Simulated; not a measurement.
# Convergence of a linear-scaling basis for 1/2<111> screw dislocation dipole in Li (150 atoms)

Aim: test how closely localised support functions follow the reference on 1/2<111> screw dislocation dipole in Li (150 atoms), and at what cost.

Calculated with an electronic-structure code; Kohn-Sham DFT, PBE, PAW (set soft_2), plane waves.

**1. The starting structure**

The cell holds 150 atoms: 150 Li. Its edges and angles: a = 42.989 Å, b = 24.866 Å, c = 3.040 Å, α = 93.5°, β = 90.0°, γ = 90.0°. It derives from Li (bcc). Bcc Li (a = 3.51 Å), x, y, z along [11-2], [-110], [111], 5 x 5 x 1 period; two opposite 1/2<111> screw dislocations along z, half a cell apart on one glide plane, laid by the isotropic elastic field summed over images, cell tilted by half the Burgers vector; not relaxed, displaced by a Gaussian of 0.02 Å.

What the set-up can't give: The cell is under 6 Å thick along one periodic direction, so every atom has periodic images of itself close by, which move with it and show among its neighbours and in g(r). The host structure and its lattice constant were typed by rule, without a check against the phase diagram.

**2. Plane-wave single point**

The first run fixes the reference, at a cutoff of 420 eV.

input.yaml

```yaml
crystal:
  lattice:
    - [42.98854, 0.0, 0.0]
    - [0.0, 24.81945, -1.51985]
    - [0.0, 0.0, 3.03975]
  atoms:
    - { symbol: Li, position: [0.90076, 0.09951, 0.19612] }
    - { symbol: Li, position: [0.96617, 0.1007, 0.51833] }
    - { symbol: Li, position: [0.80081, 0.99939, 0.1735] }
    - { symbol: Li, position: [0.86655, 0.00118, 0.50301] }
    - { symbol: Li, position: [0.93318, 0.99969, 0.86164] }
    - { symbol: Li, position: [0.89949, 0.29986, 0.21776] }
    - { symbol: Li, position: [0.96669, 0.30047, 0.54556] }
    - { symbol: Li, position: [0.80053, 0.20073, 0.23179] }
    - { symbol: Li, position: [0.86709, 0.19945, 0.54934] }
    - { symbol: Li, position: [0.9329, 0.19978, 0.88202] }
    - { symbol: Li, position: [0.69968, 0.09968, 0.19529] }
    - { symbol: Li, position: [0.76627, 0.09946, 0.53291] }
    - { symbol: Li, position: [0.83281, 0.10019, 0.87757] }
    - { symbol: Li, position: [0.60035, 0.99985, 0.11736] }
    - { symbol: Li, position: [0.66632, 0.00136, 0.47205] }
    - { symbol: Li, position: [0.73304, 0.00015, 0.83606] }
    - { symbol: Li, position: [0.90006, 0.5005, 0.2188] }
    - { symbol: Li, position: [0.9665, 0.49908, 0.54334] }
    - { symbol: Li, position: [0.7999, 0.40047, 0.27023] }
    - { symbol: Li, position: [0.8671, 0.40023, 0.57231] }
    - { symbol: Li, position: [0.93298, 0.40101, 0.89171] }
    - { symbol: Li, position: [0.69986, 0.30039, 0.3076] }
    - { symbol: Li, position: [0.76719, 0.30122, 0.61664] }
    - { symbol: Li, position: [0.83268, 0.29884, 0.90189] }
    - { symbol: Li, position: [0.60007, 0.20071, 0.27919] }
    - { symbol: Li, position: [0.66573, 0.19975, 0.60094] }
    - { symbol: Li, position: [0.73344, 0.20061, 0.90992] }
    - { symbol: Li, position: [0.49991, 0.10015, 0.20281] }
    - { symbol: Li, position: [0.56676, 0.1001, 0.529] }
    - { symbol: Li, position: [0.63351, 0.1001, 0.87415] }
    - { symbol: Li, position: [0.40056, 0.00015, 0.11168] }
    - { symbol: Li, position: [0.46637, 0.00034, 0.44574] }
    [... 112 atom lines left out ...]
    - { symbol: Li, position: [0.23372, 0.89992, 0.76159] }
    - { symbol: Li, position: [0.99998, 0.80038, 0.18488] }
    - { symbol: Li, position: [0.06704, 0.80144, 0.50138] }
    - { symbol: Li, position: [0.13255, 0.79907, 0.80512] }
    - { symbol: Li, position: [0.03318, 0.70031, 0.8433] }
    - { symbol: Li, position: [0.0338, 0.89969, 0.85108] }
kpoints:
  mp_grid: { grid: [1, 1, 7] }
hamiltonian:
  xc: pbe
scf:
  occupations: { method: cold, width: 0.15 }
output:
  forces: true
  stress: true
  populations: true
  dos:
    method: { smearing: { sigma: 0.15 } }
    de: 0.1
    projected: { site_lists: { Li: [Li] } }
  eigenvalues: true
  write_density: true
  write_potential: true
  volumetric_format: npy
  elf: true
```

Command:

```sh
$ dft run input.yaml --threads 4 --pin off --max-ram 8192MiB --backend cpu --events-out ev --progress --plain --runs-dir out
```

Numbers of over 12 decimals in the logs are rounded to 6 here.

Output:

```text
Engine: dft, aarch64-unknown-linux-gnu
Pseudopotentials: kind: paw
Pseudopotential: Li, paw, valence charge 3, recommended cutoff 420 eV (normal), Li.paw
[... 5 lines on functional and potentials left out ...]
Crystal: 150 atoms, lattice volume = 3243.267 Å³
Basis set: ecut = 420 eV, 63045 PW (Γ), exchange–correlation on 576×360×48 points (8 copies of the dense FFT grid, shifted against one another)
Bands: 375, of which v1, the nominal top of the filled ones, is band 225 counted from 1 (224 counted from 0)
Symmetry: 1 space group operations
Space group: P1 (ITA 1), of the structure as read, at distance tolerance 1.5e-4 Å
k-points: 4 of 7 (time reversal used)
[... 3 lines on functional and potentials left out ...]
Initial density: superposition of atomic densities (neutral atoms: chi_scale 0, normalization atom), corrected by the library's trained network
Initial wavefunctions: pseudopotential atomic-orbital guess
Functional: x = pbe(κ = 0.804, μ = 0.219515), c = pbe(β = 0.066725)
SCF iter   1: F=—  HF=-30702.511767 eV  |F-HF|=—  |Δ(HF+E_count)|=         —  Δρ=2.93e-4  dr2=3.10e-2  ethr=1.77e-3  ⟨swp⟩=11.8  Hψ=9627  notcnv=0  defer=142
preconditioner: auto → Kerker (q_TF=auto, 1.963 Å⁻¹)  [metal: Δε(μ)=0.010 eV  Ē_g=3.839 eV  σ=0.150 eV  W_gap=0.05  n_scr=324 (ndim 8)  ℏωp=8.0 eV  f_vac=0.000  D(μ)=76.62/eV (n_scr^D=368)]
SCF iter   2: F=—  HF=-30702.499711 eV  |F-HF|=—  |Δ(HF+E_count)|=   1.21e-2  S|Δr|=    0.00e0  Δρ=1.97e-4  dr2=1.22e-2  ethr=6.89e-6  ⟨swp⟩=1.2  Hψ=1740  notcnv=0  defer=142
SCF iter   3: F=—  HF=-30702.499546 eV  |F-HF|=—  |Δ(HF+E_count)|=   1.65e-4  S|Δr|=    0.00e0  Δρ=5.44e-5  dr2=3.07e-4  ethr=2.70e-6  ⟨swp⟩=1.8  Hψ=1135  notcnv=0  defer=142
SCF iter   4: F=—  HF=-30702.499555 eV  |F-HF|=—  |Δ(HF+E_count)|=   9.51e-6  S|Δr|=    0.00e0  Δρ=2.43e-5  dr2=1.06e-4  ethr=6.82e-8  ⟨swp⟩=2.0  Hψ=1172  notcnv=0  defer=142
SCF iter   5: F=—  HF=-30702.499556 eV  |F-HF|=—  |Δ(HF+E_count)|=   9.08e-7  S|Δr|=    0.00e0  Δρ=5.32e-6  dr2=4.59e-6  ethr=2.35e-8  ⟨swp⟩=1.5  Hψ=1103  notcnv=0  defer=142
SCF iter   6: F=—  HF=-30702.500320 eV  |F-HF|=—  |Δ(HF+E_count)|=   7.64e-4  S|Δr|=    0.00e0  Δρ=1.61e-6  dr2=3.51e-7  ethr=1.02e-9  ⟨swp⟩=2.0  Hψ=2035  notcnv=0  defer=142
SCF iter   7: F=-30702.500320 eV  HF=-30702.500320 eV  |F-HF|=9.18e-9  |Δ(HF+E_count)|=   4.89e-8  S|Δr|=    0.00e0  Δρ=4.80e-7  dr2=2.36e-8  ethr=2.22e-11  ⟨swp⟩=18.0  Hψ=10239  notcnv=0
SCF 1 converged in 7 iterations: F = -30702.500320 eV  dr2 = 2.36e-8
  greatest PAW one-centre occupation: 1.000 electrons in one spin orbital (limit 2), on the Li atom at site 75 (counted from 0), in its partial waves of l = 0
SCF converged after 7 iterations
Stability not checked: this state was not tested for a lower state beside it, because cold or Methfessel-Paxton smearing, or corrected tetrahedra, fill the levels in a way that the test cannot read (fill_not_monotonic; see scf.lower_state_search)
Free energy (F): -30702.500320 eV
Harris-Foulkes:  -30702.500320 eV  (|F-HF|=9.18e-9)
Internal energy: -30702.467639 eV  (E = F + TS)
E sigma→0 (E₀):  -30702.489426 eV
Entropy (-TS):   -0.032681 eV (-0.218 meV/atom)
Fermi energy:    0.796426 eV
Step filling:    the computed levels leave a gap of 0.0107 eV = 0.1 smearing widths at the electron count; against every level under it full and every level over it empty, smearing changes F+E_penalty+E_count by -52.775 meV and its σ→0 estimate by -41.882 meV
--- Per-component energies (eV) ---
  E_band       = -13819.380551
  E_kinetic    = 3147.143042
  E_local      = -20126.863583  (includes V_loc(G=0)·N_el)
  E_nonlocal   = -4990.661838
  E_hartree    = 5985.010507
  E_xc         = -1494.818933
  E_vxc        = -1923.695141  (∫ρ·V_xc dr)
  E_paw        = -3150.471661  (= ΣΔE_a)
  E_vpaw       = -1895.327906  (= ΣTr[D̂ρ^β])
  E_aug_tail   = 0.001740  (compensation charges beyond the density's cutoff)
  E_ewald      = -10071.806912
  E_smearing   = -0.032681  (= −TS)
  E_closure    = 0.000000  (closes the sum)
  Σ components = -30702.500320   (vs F -30702.500320, Δ=0.00e0)
--- Forces (eV/Å), atoms counted from 1 ---
  atom   1  Li    -0.05084251     0.02151353    -0.00792485
  atom   2  Li     0.03900125    -0.03293480     0.02473379
  atom   3  Li    -0.06142289     0.03236442     0.00217576
  atom   4  Li     0.02470380    -0.03589158     0.01140078
  atom   5  Li     0.00903347     0.01072748    -0.01073144
  atom   6  Li     0.01684014     0.00698357     0.00121579
  atom   7  Li    -0.00204146     0.00552412     0.00412138
  atom   8  Li    -0.03848941    -0.01194439     0.00784224
  atom   9  Li    -0.01358000    -0.00126880    -0.00045997
  atom  10  Li     0.02854015     0.01889631    -0.00518530
  atom  11  Li     0.01283936     0.03993613     0.00559891
  atom  12  Li     0.01493964     0.02118244    -0.00387481
  atom  13  Li     0.02695204     0.00273509    -0.00833211
  atom  14  Li    -0.01421469     0.00744435    -0.00441208
[...]
atom 149  Li     0.00232032    -0.01167723     0.00233198
  atom 150  Li    -0.03168006     0.01318550    -0.00320146
  max |Σ_I F_I| component: 2.20e-6 eV/Å
--- Stress (GPa, compression-positive) ---
       -0.721507      -0.040935       0.003851
       -0.040935      -0.688359       0.183598
        0.003851       0.183598      -1.045031
  P = ⅓ Tr σ = -0.8183 GPa (-8.183 kbar)
--- Band table (eV) ---
  k-point 0: bands = ["-45.8634", "-45.8484", "-45.8401", "-45.8349", [... 359 levels ...], "5.2799", "5.2829", "5.2931", "5.2993", "5.3001", "5.3054", "6.1523", "6.1702", "6.3393", "6.3438", "6.3490", "6.3596"]
[...]
--- Löwdin populations: 150 sites ---
  site symbol       q [e]
     0     Li      2.9124
     1     Li      2.9146
     2     Li      2.9155
[...]
149     Li      2.9185
  spilling = 0.028388 (of n_electrons = 450.000000)
```

It took 8.5 min on 4 threads of Arm Neoverse V1, shared host; peak memory 7 GiB.

In the SCF lines HF is the Harris–Foulkes energy and dr2 the Hartree energy of the density residual, in eV; the loop may stop once dr2 is under the threshold and the program's other checks hold. Hψ counts applications of the Hamiltonian.

The program notes that it cut back its work space to fit the memory limit.

The run gave:

- free energy: -30702.5003 eV
- free energy per atom: -204.6833 eV/atom
- SCF cycles: 7
- pressure: -0.8183 GPa
- r.m.s. force component: 0.02613 eV/Å
- longest force: 0.1235 eV/Å
- Fermi energy: 0.7964 eV
- levels partly filled by over 2 per cent: 40
- spilling of the projection: 0.02839

The r.m.s. force component of 0.026 eV/Å sets the scale for the differences below.

**3. Support functions medium**

The cell is solved in localised support functions. The level medium gives here a grid of 180×108×12 points and a radius of 4.17 Å.

This step: Kohn-Sham DFT, PBE, PAW (set soft_2), localised support functions (medium).

input.yaml, the sections that differ from step 2:

```yaml
scf:
  occupations: { method: cold, width: 0.15 }
  eigensolver: { kind: { support_functions: { accuracy: medium } } }
  max_iter: 150
output:
  forces: true
# crystal, kpoints, hamiltonian: as in step 2
```

Output:

```text
Warning: scf.eigensolver.kind.support_functions: disabling space-group detection — the functions' gradient is summed over unrotated k-points, so no spatial operation reduces the k-mesh or symmetrises the density; time reversal is kept, so that k and −k are solved as one point where they differ and the mesh holds both, and exact exchange and, on two spinor components, a DFT+U term hold to it where the run has them: [...]
settings of this run that can trade accuracy for cost: scf.eigensolver.kind.support_functions [...]
[...]
Crystal: 150 atoms, lattice volume = 3243.267 Å³
Basis set: ecut = 420 eV, 63045 PW (Γ), exchange–correlation on 576×360×48 points (8 copies of the dense FFT grid, shifted against one another)
Bands: 270, of which v1, the nominal top of the filled ones, is band 225 counted from 1 (224 counted from 0)
Symmetry: 1 space group operations
k-points: 4 of 7 (time reversal used)
[...]
Eigensolver: Support functions (medium, 180×108×12 points, laid for a spacing of at most 0.257060 Å, radius 4.165144 Å, 1 species' potentials softened for the grid, 1 wholly corrected for its errors in the mean over positions, 1 with the egg-box correction, energy correction by stochastic trace)
[...]
SCF iter   1: F=—  HF=-30693.084579 eV  |F-HF|=—  |Δ(HF+E_count)|=         —  Δρ=3.75e-3  dr2=8.49e-1  ethr=1.00e-1
[...]
SCF iter   8: F=—  HF=-30702.506122 eV  |F-HF|=—  |Δ(HF+E_count)|=   1.19e-3  S|Δr|=    0.00e0  Δρ=1.07e-6  dr2=2.18e-8  ethr=5.22e-11  κ⁻¹=9.3e-8(r=6)
SCF iter   9: F=-30702.507024 eV  HF=-30702.507024 eV  |F-HF|=1.84e-8  |Δ(HF+E_count)|=   9.02e-4  S|Δr|=    0.00e0  Δρ=6.71e-7  dr2=7.50e-9  ethr=4.85e-12
SCF 1 converged in 9 iterations: F = -30702.514760 eV  dr2 = 7.50e-9
[...]
SCF converged after 9 iterations
[...]
Free energy (F): -30702.514760 eV
[...]
Internal energy: -30702.482210 eV  (E = F + TS)
E sigma→0 (E₀):  -30702.503910 eV
Entropy (-TS):   -0.032550 eV (-0.217 meV/atom)
Fermi energy:    0.796086 eV
[...]
Σ components = -30702.514760   (vs F -30702.514760, Δ=0.00e0)
--- Forces (eV/Å), atoms counted from 1 ---
  atom   1  Li    -0.05150662     0.02132404    -0.01064478
  atom   2  Li     0.03948104    -0.03316935     0.02129795
  atom   3  Li    -0.06213006     0.03219653     0.00048114
  atom   4  Li     0.02480319    -0.03598295     0.01058877
[...]
atom 150  Li    -0.03208218     0.01293360    -0.00662455
  max |Σ_I F_I| component: 6.65e-2 eV/Å
--- Band table (eV) ---
[...]
guard bands above this table: 3 of the run's 270 bands (output.publish_guard_bands: true publishes all)
[...]
```

It took 2.4 min on 4 threads; peak memory 4.5 GiB; 9.4 min of CPU time.

The program notes that the band table was not solved further than the SCF left it and it switched symmetry off.

Keys that differ from the reference: support_functions.accuracy = "medium" and scf.max_iter = 150.

Forces differ from the reference by 1.4 meV/Å r.m.s.; the energy by -0.096 meV/atom.

**4. Support functions low**

The level low is asked for. Here it resolves to the same grid and radius as in the run with support functions medium, so the basis is not new.

This step: Kohn-Sham DFT, PBE, PAW (set soft_2), localised support functions (low).

input.yaml, the sections that differ from step 3:

```yaml
scf:
  occupations: { method: cold, width: 0.15 }
  eigensolver: { kind: { support_functions: { accuracy: low } } }
  max_iter: 150
# crystal, kpoints, hamiltonian, output: as in step 3
```

Output:

```text
[...]
Crystal: 150 atoms, lattice volume = 3243.267 Å³
Basis set: ecut = 420 eV, 63045 PW (Γ), exchange–correlation on 576×360×48 points (8 copies of the dense FFT grid, shifted against one another)
Bands: 270, of which v1, the nominal top of the filled ones, is band 225 counted from 1 (224 counted from 0)
Symmetry: 1 space group operations
k-points: 4 of 7 (time reversal used)
[...]
Eigensolver: Support functions (low, 180×108×12 points, laid for a spacing of at most 0.257060 Å, radius 4.165144 Å, 1 species' potentials softened for the grid, 1 wholly corrected for its errors in the mean over positions, 1 with the egg-box correction, energy correction by stochastic trace)
[...]
SCF iter   1: F=—  HF=-30693.084579 eV  |F-HF|=—  |Δ(HF+E_count)|=         —  Δρ=3.75e-3  dr2=8.49e-1  ethr=1.00e-1
[...]
SCF iter   8: F=—  HF=-30702.506122 eV  |F-HF|=—  |Δ(HF+E_count)|=   1.19e-3  S|Δr|=    0.00e0  Δρ=1.07e-6  dr2=2.18e-8  ethr=5.22e-11  κ⁻¹=9.3e-8(r=6)
SCF iter   9: F=-30702.507024 eV  HF=-30702.507024 eV  |F-HF|=1.84e-8  |Δ(HF+E_count)|=   9.02e-4  S|Δr|=    0.00e0  Δρ=6.71e-7  dr2=7.50e-9  ethr=4.85e-12
SCF 1 converged in 9 iterations: F = -30702.514760 eV  dr2 = 7.50e-9
[...]
SCF converged after 9 iterations
[...]
Free energy (F): -30702.514760 eV
[...]
Internal energy: -30702.482210 eV  (E = F + TS)
E sigma→0 (E₀):  -30702.503910 eV
Entropy (-TS):   -0.032550 eV (-0.217 meV/atom)
Fermi energy:    0.796086 eV
[...]
Σ components = -30702.514760   (vs F -30702.514760, Δ=0.00e0)
--- Forces (eV/Å), atoms counted from 1 ---
  atom   1  Li    -0.05150662     0.02132404    -0.01064478
  atom   2  Li     0.03948104    -0.03316935     0.02129795
  atom   3  Li    -0.06213006     0.03219653     0.00048114
  atom   4  Li     0.02480319    -0.03598295     0.01058877
[...]
atom 150  Li    -0.03208218     0.01293360    -0.00662455
  max |Σ_I F_I| component: 6.65e-2 eV/Å
--- Band table (eV) ---
[...]
```

Run time: 2.4 min. Hardware: 4 threads; peak memory 4.5 GiB; 9.5 min of CPU time.

Keys that differ from the reference: support_functions.accuracy = "low" and scf.max_iter = 150.

Forces differ from the reference by 1.4 meV/Å r.m.s.; the energy by -0.096 meV/atom.

**5. Support functions high**

With localised support functions most steps grow linearly with size, though the diagonalisation grows faster unless the density matrix is cut; this run measures error and cost at this size. The level high gives here a grid of 216×120×18 points and a radius of 4.98 Å.

This step: Kohn-Sham DFT, PBE, PAW (set soft_2), localised support functions (high).

input.yaml, the sections that differ from step 4:

```yaml
scf:
  occupations: { method: cold, width: 0.15 }
  eigensolver: { kind: { support_functions: { accuracy: high } } }
  max_iter: 150
# crystal, kpoints, hamiltonian, output: as in step 4
```

Output:

```text
[...]
Crystal: 150 atoms, lattice volume = 3243.267 Å³
Basis set: ecut = 420 eV, 63045 PW (Γ), exchange–correlation on 576×360×48 points (8 copies of the dense FFT grid, shifted against one another)
Bands: 270, of which v1, the nominal top of the filled ones, is band 225 counted from 1 (224 counted from 0)
Symmetry: 1 space group operations
k-points: 4 of 7 (time reversal used)
[...]
Eigensolver: Support functions (high, 216×120×18 points, laid for a spacing of at most 0.220337 Å, radius 4.984916 Å, 0 species' potentials softened for the grid, 1 wholly corrected for its errors in the mean over positions, 1 with the egg-box correction, energy correction by stochastic trace)
[...]
SCF iter   1: F=—  HF=-30693.860712 eV  |F-HF|=—  |Δ(HF+E_count)|=         —  Δρ=3.97e-3  dr2=9.25e-1  ethr=1.00e-1
[...]
SCF iter  13: F=—  HF=-30702.550739 eV  |F-HF|=—  |Δ(HF+E_count)|=   1.73e-5  S|Δr|=    0.00e0  Δρ=1.73e-8  dr2=7.92e-12  ethr=1.00e-12  κ⁻¹=8.1e-9(r=7)
SCF iter  14: F=-30702.550753 eV  HF=-30702.550753 eV  |F-HF|=7.28e-12  |Δ(HF+E_count)|=   1.47e-5  S|Δr|=    0.00e0  Δρ=3.37e-8  dr2=3.39e-11  ethr=1.00e-12
SCF 1 converged in 14 iterations: F = -30702.551068 eV  dr2 = 3.39e-11
[...]
SCF converged after 14 iterations
[...]
Free energy (F): -30702.551068 eV
[...]
Internal energy: -30702.518400 eV  (E = F + TS)
E sigma→0 (E₀):  -30702.540179 eV
Entropy (-TS):   -0.032668 eV (-0.218 meV/atom)
Fermi energy:    0.796141 eV
[...]
Σ components = -30702.551068   (vs F -30702.551068, Δ=0.00e0)
--- Forces (eV/Å), atoms counted from 1 ---
  atom   1  Li    -0.05085470     0.02144587    -0.00792678
  atom   2  Li     0.03889524    -0.03284252     0.02469711
  atom   3  Li    -0.06142806     0.03228153     0.00215166
  atom   4  Li     0.02479316    -0.03575068     0.01138205
[...]
atom 150  Li    -0.03157097     0.01313859    -0.00322694
  max |Σ_I F_I| component: 8.09e-4 eV/Å
--- Band table (eV) ---
[...]
```

It took 7.6 min on 4 threads; peak memory 7.1 GiB.

Keys that differ from the reference: support_functions.accuracy = "high" and scf.max_iter = 150.

Forces differ from the reference by 0.069 meV/Å r.m.s.; the energy by -0.34 meV/atom.

(Continued in part 2 of 3.)

[Logs are printed without paths, hosts, clocks, repeated set-up lines and the standing remarks that a program may print on its own settings, such as how far it seeks lower states.]

[Hosts, paths, dates, database ids (printed as entryN), source tags and the programs' standing remarks are cut or masked in the printed files.]
